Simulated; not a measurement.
**Stack of Nb2NS2 MXene under Ta2NF2 MXene, shifted by two thirds of the diagonal in a perpendicular field**

Wanted: the out-of-plane response of the stack of Nb2NS2 MXene under Ta2NF2 MXene, shifted by two thirds of the diagonal. A positive field points along +c.

Method: plane-wave DFT, LDA, built-in PAW.

## 1. The starting structure

The cell holds 10 atoms: 2 S, 2 Nb, 2 N, 2 F and 2 Ta. Cell: a = 3.117 Å, b = 3.117 Å, c = 57.849 Å, α = 90.0°, β = 90.0°, γ = 120.0°. Regions: layer 1: Nb2NS2 MXene, 5 atoms (2 S, 2 Nb and 1 N); layer 2: Ta2NF2 MXene, 5 atoms (2 F, 2 Ta and 1 N). Vacuum lies along c.

## 2. Relaxation

The starting cell is a guess, so the in-plane lattice and the atoms are relaxed first, with the slab cut off from its images along the normal.

input.yaml reads:

```yaml
crystal:
  lattice:
    - [3.116828, 0.0, 0.0]
    - [-1.558414, 2.6992522272, 0.0]
    - [0.0, 0.0, 57.8491990978]
  atoms:
    - { symbol: S, position: [0.3333333333, 0.6666666667, 0.3837563933] }
    - { symbol: Nb, position: [0.6666666667, 0.3333333333, 0.4147777103], spin: 1.0 }
    - { symbol: "N", position: [0.0, 0.0, 0.4357792345] }
    - { symbol: Nb, position: [0.3333333333, 0.6666666667, 0.4567807588], spin: 1.0 }
    - { symbol: S, position: [0.6666666667, 0.3333333333, 0.4878020758] }
    - { symbol: F, position: [0.0, 0.0, 0.5370680993] }
    - { symbol: Ta, position: [0.3333333333, 0.6666666667, 0.5551393369], spin: 1.0 }
    - { symbol: "N", position: [0.6666666667, 0.3333333333, 0.576655853] }
    - { symbol: Ta, position: [0.0, 0.0, 0.5981723691], spin: 1.0 }
    - { symbol: F, position: [0.3333333333, 0.6666666667, 0.6162436067] }
  periodic: [true, true, false]
magnetization:
  spin_polarized: true
kpoints:
  mp_grid: { grid: [12, 12, 1] }
hamiltonian:
  xc: lda
scf:
  occupations: { method: fermi_dirac, width: 0.05 }
  convergence: { dr2_threshold: 1.0e-09 }
relax:
  f_tol: 0.004
  max_steps: 90
  cell: {}
output:
  write_potential: true
  write_density: true
  volumetric_format: npy
```

The run is started by

```
$ dft run input.yaml --threads 4 --pin off --max-ram 12288MiB --backend cpu --events-out ev --progress --plain --runs-dir out
```

Numbers of over 12 decimals in the logs are rounded to 6 here.

Log:

```text
Warning: relax.cell: scf.convergence.dr2_threshold = 1e-9 eV is looser than the 1.81862841305e-10 eV advised for a relaxation that steers and ends on the stress (1e-10 eV for each atom of the cell: 10, times the square of relax.cell.stress_2d_tol = 0.05 N/m over 23.4 Å (the atoms' height at the walk's start and 5 Å past either face), 2.132e-2 GPa, over a crystal's default 0.05). What an SCF threshold leaves in a stress goes as its square root, and in the free energy as the threshold itself, and one threshold admits the most on a small cell: [figures from the program's tests cut] Set scf.convergence.dr2_threshold to 1.81862841305e-10 eV or tighter. [rest of the remark cut]
Engine: dft, x86_64-unknown-linux-gnu
Pseudopotentials: kind: paw
Pseudopotential: S, paw, valence charge 6, recommended cutoff 420 eV (normal), S.paw
Pseudopotential: Nb, paw, valence charge 13, recommended cutoff 420 eV (normal), Nb.paw
Pseudopotential: N, paw, valence charge 5, recommended cutoff 420 eV (normal), N.paw
Pseudopotential: F, paw, valence charge 7, recommended cutoff 420 eV (normal), F.paw
Pseudopotential: Ta, paw, valence charge 13, recommended cutoff 420 eV (normal), Ta.paw
Functional definition: SPW92
  exchange = slater_x
  correlation = pw_c
Crystal: 10 atoms, lattice volume = 486.691 Å³
Basis set: ecut = 420 eV, 9457 PW (Γ)
Bands: 56, of which v1, the nominal top of the filled ones, is band 44 counted from 1 (43 counted from 0)
Symmetry: 6 space group operations
Space group: P3m1 (ITA 156), of the structure as read, at distance tolerance 7.9e-5 Å
Magnetic group: BNS 156.49 (UNI 1279), of the structure as read, at distance tolerance 7.9e-5 Å
k-points: 19 of 144 (time reversal used)
Non-local potential: S, projectors of the file, l = 0: 2, l = 1: 2, l = 2: 2
Non-local potential: Nb, projectors of the file, l = 0: 3, l = 1: 2, l = 2: 2, l = 3: 1
Non-local potential: N, projectors of the file, l = 0: 2, l = 1: 2, l = 2: 1
Non-local potential: F, projectors of the file, l = 0: 2, l = 1: 2, l = 2: 1
Non-local potential: Ta, projectors of the file, l = 0: 3, l = 1: 2, l = 2: 2, l = 3: 1
PAW form: soft (Blöchl's): semilocal exchange-correlation on the pseudo side does not see the compensation charge
PAW frozen core: S, regenerated for the run's functional, and the local potential with it (the file was generated under x = pbe(κ = 0.804, μ = 0.219515), c = pbe(β = 0.066725))
PAW frozen core: Nb, regenerated for the run's functional, and the local potential with it (the file was generated under x = pbe(κ = 0.804, μ = 0.219515), c = pbe(β = 0.066725))
PAW frozen core: N, regenerated for the run's functional, and the local potential with it (the file was generated under x = pbe(κ = 0.804, μ = 0.219515), c = pbe(β = 0.066725))
PAW frozen core: F, regenerated for the run's functional, and the local potential with it (the file was generated under x = pbe(κ = 0.804, μ = 0.219515), c = pbe(β = 0.066725))
PAW frozen core: Ta, regenerated for the run's functional, and the local potential with it (the file was generated under x = pbe(κ = 0.804, μ = 0.219515), c = pbe(β = 0.066725))
PAW one-centre angular grid: S, 110 points (default); XC on 64 Gauss nodes
PAW one-centre angular grid: Nb, 590 points (default); XC on 64 Gauss nodes
PAW one-centre angular grid: N, 110 points (default); XC on 64 Gauss nodes
PAW one-centre angular grid: F, 110 points (default); XC on 64 Gauss nodes
PAW one-centre angular grid: Ta, 590 points (default); XC on 64 Gauss nodes
Starting moments: Σ|m| = 4 μB on 4 of 10 sites
Initial wavefunctions: pseudopotential atomic-orbital guess
Functional: x = slater, c = lda
SCF iter   1: F=—  HF=-32338.270002 eV  |F-HF|=—  |Δ(HF+E_count)|=         —  Δρ=3.47e-2 (↑3.47e-2 ↓2.90e-2)  dr2=1.11e2  dr2_m=2.87e-1  M=1.410 μB ∫|m|=1.558 μB  β_m=0.30  ethr=3.10e-3  ⟨swp⟩=14.3  Hψ=15549  notcnv=0
Mixer restart at iter 1: flushing history
preconditioner: auto → LDOS  [metal: Δε(μ)=0.017 eV  Ē_g=10.059 eV  σ=0.050 eV  W_gap=0.08  n_scr=36 (ndim 8)  ℏωp=12.1 eV  f_vac=0.709  D(μ)=4.52/eV (n_scr^D=22)]
spin=Collinear: LDOS preconditioning applied to the charge; magnetization (m = ρ↑ − ρ↓) channel mixes plain (no charge-response kernel on spin).
SCF iter   2: F=—  HF=-32333.469458 eV  |F-HF|=—  |Δ(HF+E_count)|=    4.80e0  Δρ=2.26e-2 (↑2.26e-2 ↓1.85e-2)  dr2=5.18e1  dr2_m=1.64e-1  M=1.233 μB ∫|m|=1.352 μB  β_m=0.53  ethr=3.10e-3  ⟨swp⟩=4.6  Hψ=5127  notcnv=0  defer=93
SCF iter   3: F=—  HF=-32331.132710 eV  |F-HF|=—  |Δ(HF+E_count)|=    2.34e0  Δρ=5.84e-3 (↑5.84e-3 ↓4.91e-3)  dr2=1.53e1  dr2_m=2.85e-2  M=0.635 μB ∫|m|=0.751 μB  β_m=0.61  ethr=3.10e-3  ⟨swp⟩=8.1  Hψ=6642  notcnv=0  defer=114
SCF iter   4: F=—  HF=-32330.972234 eV  |F-HF|=—  |Δ(HF+E_count)|=   1.60e-1  Δρ=3.27e-3 (↑3.27e-3 ↓2.72e-3)  dr2=3.34e0  dr2_m=1.45e-2  M=0.564 μB ∫|m|=0.650 μB  β_m=0.75  ethr=3.10e-3  ⟨swp⟩=4.4  Hψ=3666  notcnv=0  defer=75
SCF iter   5: F=—  HF=-32330.972730 eV  |F-HF|=—  |Δ(HF+E_count)|=   4.96e-4  Δρ=1.09e-3 (↑1.09e-3 ↓9.12e-4)  dr2=1.33e-1  dr2_m=2.88e-3  M=0.412 μB ∫|m|=0.469 μB  β_m=0.82  ethr=3.10e-3  ⟨swp⟩=3.5  Hψ=2702  notcnv=0  defer=68
SCF iter   6: F=—  HF=-32330.999162 eV  |F-HF|=—  |Δ(HF+E_count)|=         —  Δρ=1.03e-3 (↑1.03e-3 ↓8.82e-4)  dr2=1.26e-2  dr2_m=2.92e-3  M=0.166 μB ∫|m|=0.188 μB  β_m=0.82  ethr=1.51e-4  ⟨swp⟩=5.3  Hψ=4923  notcnv=0  defer=67
SCF iter   7: F=—  HF=-32330.997948 eV  |F-HF|=—  |Δ(HF+E_count)|=   1.21e-3  Δρ=3.90e-4 (↑2.74e-4 ↓3.90e-4)  dr2=1.33e-2  dr2_m=3.97e-4  M=0.107 μB ∫|m|=0.115 μB  β_m=0.91  ethr=1.43e-5  ⟨swp⟩=3.6  Hψ=4550  notcnv=0  defer=65
SCF iter   8: F=—  HF=-32330.998443 eV  |F-HF|=—  |Δ(HF+E_count)|=   4.95e-4  Δρ=1.94e-4 (↑1.94e-4 ↓1.71e-4)  dr2=5.63e-4  dr2_m=1.21e-4  M=0.064 μB ∫|m|=0.068 μB  β_m=0.96  ethr=1.43e-5  ⟨swp⟩=2.2  Hψ=2638  notcnv=0  defer=59
SCF iter   9: F=—  HF=-32330.998622 eV  |F-HF|=—  |Δ(HF+E_count)|=   1.79e-4  Δρ=9.90e-5 (↑9.90e-5 ↓8.07e-5)  dr2=3.01e-4  dr2_m=2.20e-5  M=0.029 μB ∫|m|=0.030 μB  β_m=0.97  ethr=6.40e-7  ⟨swp⟩=3.6  Hψ=4821  notcnv=0  defer=57
SCF iter  10: F=—  HF=-32330.998684 eV  |F-HF|=—  |Δ(HF+E_count)|=   6.24e-5  Δρ=4.57e-5 (↑4.57e-5 ↓3.32e-5)  dr2=3.04e-4  dr2_m=4.30e-6  M=0.010 μB ∫|m|=0.011 μB  β_m=0.89  ethr=3.42e-7  ⟨swp⟩=3.4  Hψ=3854  notcnv=0  defer=57
SCF iter  11: F=—  HF=-32330.998684 eV  |F-HF|=—  |Δ(HF+E_count)|=   1.15e-7  Δρ=1.56e-5 (↑1.14e-5 ↓1.56e-5)  dr2=4.03e-6  dr2_m=3.66e-7  M=0.003 μB ∫|m|=0.003 μB  β_m=0.86  ethr=3.42e-7  ⟨swp⟩=1.9  Hψ=2533  notcnv=0  defer=56
[...]
SCF iter   3: F=—  HF=-32333.382023 eV  |F-HF|=—  |Δ(HF+E_count)|=   4.75e-5  Δρ=5.73e-6 (↑5.73e-6 ↓5.73e-6)  dr2=7.82e-6  dr2_m=1.23e-13  M=0.000 μB ∫|m|=0.000 μB  β_m=0.19  ethr=2.47e-10  ⟨swp⟩=3.0  Hψ=3459  notcnv=0  recentre
SCF iter   4: F=—  HF=-32333.382122 eV  |F-HF|=—  |Δ(HF+E_count)|=   9.96e-5  Δρ=2.44e-6 (↑2.44e-6 ↓2.44e-6)  dr2=6.46e-8  dr2_m=5.51e-14  M=-0.000 μB ∫|m|=0.000 μB  β_m=0.36  ethr=2.47e-10  ⟨swp⟩=2.8  Hψ=3410  notcnv=0
SCF iter   5: F=—  HF=-32333.382167 eV  |F-HF|=—  |Δ(HF+E_count)|=   4.44e-5  Δρ=8.08e-7 (↑8.08e-7 ↓8.08e-7)  dr2=2.10e-7  dr2_m=1.30e-14  M=-0.000 μB ∫|m|=0.000 μB  β_m=0.28  ethr=7.34e-11  ⟨swp⟩=3.1  Hψ=3704  notcnv=0  recentre
SCF iter   6: F=—  HF=-32333.382166 eV  |F-HF|=—  |Δ(HF+E_count)|=   9.16e-7  Δρ=6.99e-7 (↑6.99e-7 ↓6.97e-7)  dr2=4.57e-8  dr2_m=1.33e-13  M=0.000 μB ∫|m|=0.000 μB  β_m=0.27  ethr=7.34e-11  ⟨swp⟩=1.7  Hψ=2409  notcnv=0
SCF iter   7: F=—  HF=-32333.382172 eV  |F-HF|=—  |Δ(HF+E_count)|=   5.68e-6  Δρ=4.23e-7 (↑4.23e-7 ↓4.22e-7)  dr2=2.57e-8  dr2_m=1.40e-14  M=-0.000 μB ∫|m|=0.000 μB  β_m=0.64  ethr=5.19e-11  ⟨swp⟩=1.6  Hψ=2402  notcnv=0
SCF iter   8: F=—  HF=-32333.382176 eV  |F-HF|=—  |Δ(HF+E_count)|=   4.02e-6  Δρ=1.39e-7 (↑1.37e-7 ↓1.39e-7)  dr2=5.86e-9  dr2_m=2.29e-13  M=-0.000 μB ∫|m|=0.000 μB  β_m=0.60  ethr=2.92e-11  ⟨swp⟩=1.6  Hψ=2384  notcnv=0
SCF iter   9: F=—  HF=-32333.382176 eV  |F-HF|=—  |Δ(HF+E_count)|=   5.10e-7  Δρ=6.58e-8 (↑6.45e-8 ↓6.58e-8)  dr2=9.60e-10  dr2_m=6.45e-14  M=-0.000 μB ∫|m|=0.000 μB  β_m=0.80  ethr=6.66e-12  ⟨swp⟩=2.4  Hψ=2690  notcnv=0
SCF iter  10: F=—  HF=-32333.382176 eV  |F-HF|=—  |Δ(HF+E_count)|=   1.07e-8  Δρ=7.74e-8 (↑7.61e-8 ↓7.74e-8)  dr2=3.04e-9  dr2_m=3.26e-14  M=-0.000 μB ∫|m|=0.000 μB  β_m=0.70  ethr=1.09e-12  ⟨swp⟩=2.4  Hψ=2914  notcnv=0
SCF iter  11: F=-32333.382176 eV  HF=-32333.382176 eV  |F-HF|=5.82e-11  |Δ(HF+E_count)|=  3.27e-10  Δρ=3.19e-8 (↑3.18e-8 ↓3.19e-8)  dr2=6.29e-10  dr2_m=9.70e-15  M=-0.000 μB ∫|m|=0.000 μB  ethr=1.09e-12  ⟨swp⟩=12.6  Hψ=16002  notcnv=0
the starting moments were not kept: the SCF closed with an absolute magnetisation of 8.7e-8 μB, where they sum to 4 μB in size (4 sites). That is at most 0.1 of that sum. Measured as dr2_m measures the in/out step, that magnetisation stands 7.9e-16 eV from none, at or under the dr2_threshold of 1.0e-9 eV: it is no larger than a step whose dr2_m would equal this threshold.
SCF 17 converged in 11 iterations: F = -32333.382176 eV  dr2 = 6.29e-10
relax step  17: F+E_penalty+E_count = -32333.38217609 eV  Δ(F+E_penalty+E_count) = -1.355e-3 eV  max|allowed force component| = 1.678e-3 eV/Å  Δτ_max = 0.0000 Å  P = +0.016 N/m  Ω = 526.521 Å³  fix = [c, alpha, beta]  reactions: c +0.000 N/m  stress off target by 1.62e-2 N/m on what of the cell is left free  SCF on the basis re-selected at this cell (its energy is not comparable with the rows above)  (11 SCF iters)
basis re-selected at this cell: Δ(F+E_penalty+E_count) = -1.355e-3 eV, ΔP = +0.009 N/m vs the last step (what re-selecting the basis moved, of the pressure what is left beyond the Pulay correction that the steps carried, after the strain that the cell walked since its last selection, with what the two solves' SCF thresholds leave and, on support functions, any second-order correction that the steps lacked; it is no m [...]
WARN: The output density's exchange-correlation potential varies sharply where the density is thin. Do not read a vacuum level from v_tot or v_xc, or from such a field of the output density. On a cell that repeats whose density bears no net charge and no dipole along the vacuum's axis use v_es (v_loc + v_h of the components); under efield.dipole_correction with no amplitude use v_es + v_field, which holds any externa [...]
SCF converged after 11 iterations
Magnetization: -0.0000 μB (44.0000 up, 44.0000 down)
Absolute magnetization: 0.0000 μB (∫|ρ↑−ρ↓|, with the PAW one-centre terms)
Spin contamination: 0.0000 ħ² per cell (⟨S²⟩ above its minimum at these occupations)
Per-site moments (μB) at R_I (Å): [(-1.4494292889445288e-8, 1.014597), (8.34830225646404e-9, 0.900162), (1.1838064619621818e-8, 0.900162), (-4.081509966197495e-9, 0.900912), (3.919187455893316e-9, 1.016106), (5.778515050643097e-9, 0.917978), (-5.918324403507128e-10, 0.876926), (-1.3171992815437625e-9, 0.871911), (-1.0782621820700988e-9, 0.871911), (2.1287911504059298e-9, 0.934507)]
Free energy (F): -32333.382176 eV
Harris-Foulkes:  -32333.382176 eV  (|F-HF|=5.82e-11)
Internal energy: -32333.357566 eV  (E = F + TS)
E sigma→0 (E₀):  -32333.369871 eV
Entropy (-TS):   -0.024610 eV (-2.461 meV/atom)
Fermi energy:    -4.558073 eV
--- Per-component energies (eV) ---
  E_band       = -2183.140561
  E_kinetic    = 2426.973723
  E_local      = -760737.254168  (includes V_loc(G=0)·N_el)
  E_nonlocal   = 592.855708
  E_hartree    = 378774.266301
  E_xc         = -1255.938043
  E_vxc        = -1370.522337  (∫ρ·V_xc dr)
  E_paw        = -23977.530590  (= ΣΔE_a)
  E_vpaw       = -643.728248  (= ΣTr[D̂ρ^β])
  E_aug_tail   = 0.004502  (compensation charges beyond the density's cutoff)
  E_ewald      = 371841.202821
  E_core_change = 2.062181  (= ΣΔE_core)
  E_smearing   = -0.024610  (= −TS)
  E_closure    = -0.000000  (closes the sum)
  Σ components = -32333.382176   (vs F -32333.382176, Δ=0.00e0)
--- Forces (eV/Å), atoms counted from 1 ---
  atom   1  S      0.00000000     0.00000000    -0.00034304
  atom   2  Nb    -0.00000000    -0.00000000    -0.00104816
  atom   3  N     -0.00000000    -0.00000000    -0.00021637
  atom   4  Nb     0.00000000     0.00000000     0.00005808
  atom   5  S     -0.00000000    -0.00000000    -0.00012546
  atom   6  F      0.00000000     0.00000000    -0.00054180
  atom   7  Ta    -0.00000000    -0.00000000    -0.00199266
  atom   8  N     -0.00000000    -0.00000000    -0.00078372
  atom   9  Ta     0.00000000     0.00000000     0.00061170
  atom  10  F     -0.00000000    -0.00000000     0.00123835
  max |Σ_I F_I| component: 3.14e-3 eV/Å
--- 2D stress c σ (N/m, compression-positive) ---
        0.016151      -0.000000       0.000000
        0.000000       0.016151       0.000000
        0.000000       0.000000       0.000000
  P = ½ c Tr σ = 0.0162 N/m
--- Band table (eV; the first three rows and the last of 38) ---
  k-point 0 ↑: bands = [... 40 lower, -6.0596, -6.0596, -5.3413, -5.3413, -5.2114, -4.9735, -4.5480, -3.8714, ... 8 higher]
  k-point 1 ↑: bands = [... 40 lower, -6.5037, -6.4136, -5.5769, -5.0287, -5.0220, -4.7380, -4.2726, -3.7058, ... 8 higher]
  k-point 2 ↑: bands = [... 40 lower, -6.6235, -6.4931, -6.1574, -4.9583, -4.7521, -4.4190, -3.7759, -3.6695, ... 8 higher]
  k-point 18 ↓: bands = [... 40 lower, -6.2124, -6.1086, -6.1086, -4.8093, -4.7368, -4.2603, -2.5256, -2.4026, ... 8 higher]
  the weakly bound empty levels are not read free of the cell's end (no_gap_told)
--- Relaxed structure (15 steps of the walk, 14 accepted, 2 SCFs on fresh bases) ---
  F+E_penalty+E_count = -32333.38217609 eV   max|allowed force component| = 1.678e-3 eV/Å   (the final SCF, on the basis selected at the relaxed cell)
  cell:  # Å, volume = 526.5213 Å³
    - [3.241858, 4.6270402730600884e-18, 0]
    - [-1.620929, 2.807531, 0]
    - [0, 0, 57.8491990978]
  atoms:
    - { symbol: S, position: [0.333333, 0.666667, 0.395250] }
    - { symbol: Nb, position: [0.666667, 0.333333, 0.422835] }
    - { symbol: N, position: [-2.6635439130763334e-17, -1.7763568395198132e-17, 0.442230] }
    - { symbol: Nb, position: [0.333333, 0.666667, 0.461686] }
    - { symbol: S, position: [0.666667, 0.333333, 0.489369] }
    - { symbol: F, position: [-1.8623140592360735e-17, -1.7763568395198042e-17, 0.531854] }
    - { symbol: Ta, position: [0.333333, 0.666667, 0.552664] }
    - { symbol: N, position: [0.666667, 0.333333, 0.570089] }
    - { symbol: Ta, position: [-1.4576522038305552e-17, -1.7763568395198036e-17, 0.587067] }
    - { symbol: F, position: [0.333333, 0.666667, 0.609131] }
```

Wall time 14 min (4 threads of Intel Xeon Platinum 8375C at 2.90GHz (Ice Lake), shared host); peak memory 1.6 GiB.

The steps of the relaxation:

```tsv
step	energy less that of the first step (eV)	largest force component (eV/Å)	volume (Å³)
1	0.0000	5.6595	486.69
2	-1.8661	2.8120	494.09
3	-1.7680	4.4024	512.68
4	-2.2728	0.1615	516.23
5	-2.2959	0.0842	521.95
6	-2.3221	0.0938	524.35
7	-2.3321	0.1924	524.80
8	-2.3359	0.0263	524.65
9	-2.3366	0.0206	524.58
10	-2.3367	0.0163	524.58
11	-2.3367	0.0076	524.58
12	-2.3367	0.0006	524.58
13*	-2.3826	0.0027	524.58
14	-2.3826	0.0068	525.18
15	-2.3820	0.0030	526.65
16	-2.3821	0.0017	526.52
17*	-2.3835	0.0017	526.52
```

Relaxation steps marked * repeat the geometry before them on a plane-wave basis chosen anew for their cell, so energy and pressure can jump there. Relaxation step 3 was tried and not accepted.

Forces are held to the 6 operations that the run works with; a distortion that breaks them can't arise in this run.

```tsv
cell as run	before	after	change
a (Å)	3.117	3.242	+4.0 %
b (Å)	3.117	3.242	+4.0 %
```

The atoms that moved most (Å, along periodic axes as changes of fractional coordinates times the final cell, across vacuum about the mean position):

```tsv
atom	dx	dy	dz	length
S1	0.000	0.000	0.665	0.665
Ta9	0.000	0.000	-0.642	0.642
Nb2	0.000	0.000	0.466	0.466
F10	0.000	0.000	-0.411	0.411
N8	0.000	0.000	-0.380	0.380
N3	0.000	0.000	0.373	0.373
F6	0.000	0.000	-0.302	0.302
Nb4	0.000	0.000	0.284	0.284
```

This step gave:

- energy at zero smearing: -32333.3699 eV

The lattice constant a goes from 3.117 to 3.242 Å.

[end of part 1 of 3]

[Logs are printed without paths, hosts, clocks, repeated set-up lines and the standing remarks that a program may print on its own settings, such as how far it seeks lower states.]

[Hosts, paths, dates, database ids (printed as entryN), source tags and the programs' standing remarks are cut or masked in the printed files.]

[Maps of the electrostatic potential energy from the program leave out the sawtooth potential of an applied field or a dipole correction, so their vacuum need not be flat; planar profiles and work functions include it.]
